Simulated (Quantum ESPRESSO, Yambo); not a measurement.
Planning a run of Quantum ESPRESSO 7.5 on WSeS (2H monolayer (Janus)). The input:

```
&control
  calculation = 'nscf'
  prefix = 'x'
  outdir = 'o'
  pseudo_dir = 'pseudo'
/
&system
  ibrav = 0
  nat = 3
  ntyp = 3
  ecutwfc = 104.0
  nbnd = 90
  force_symmorphic = .true.
/
&electrons
  conv_thr = 1e-9
  electron_maxstep = 80
  diago_full_acc = .true.
  diago_thr_init = 5e-6
/
ATOMIC_SPECIES
  W 183.84 W.upf
  S 32.06 S.upf
  Se 78.971 Se.upf
CELL_PARAMETERS angstrom
  3.2527335269 -0.0000000002 0.0000000000
  -1.6263667633 2.8169498662 0.0000000000
  0.0000000000 0.0000000000 16.0000000000
ATOMIC_POSITIONS crystal
  W 0.3333333333 0.6666666667 0.5036869203
  S 0.6666666667 0.3333333333 0.5997416286
  Se 0.6666666667 0.3333333333 0.3965714510
K_POINTS automatic
  9 9 1 0 0 0
```

```sh
OMP_NUM_THREADS=1 mpirun -n 4 pw.x -nk 4 -in pw.in > pw.out
```

Q: Estimate wall time and host memory on 4 MPI ranks of Arm Neoverse V1, shared host.

It took 50 s; on shared hardware allow 25 s to 100 s. Peak host memory was 0.93 GiB.

[Paths, hosts, dates, memory and timing lines, banners, echoed tables and standing remarks are left out of the program output.]

[Logs are printed without paths, hosts, clocks, repeated set-up lines and the standing remarks that a program may print on its own settings, such as how far it seeks lower states.]

[Runs of the session that timed out or met a known fault of the program may be left out.]

[Hosts, paths, dates, database ids (printed as entryN), source tags and the programs' standing remarks are cut or masked in the printed files.]
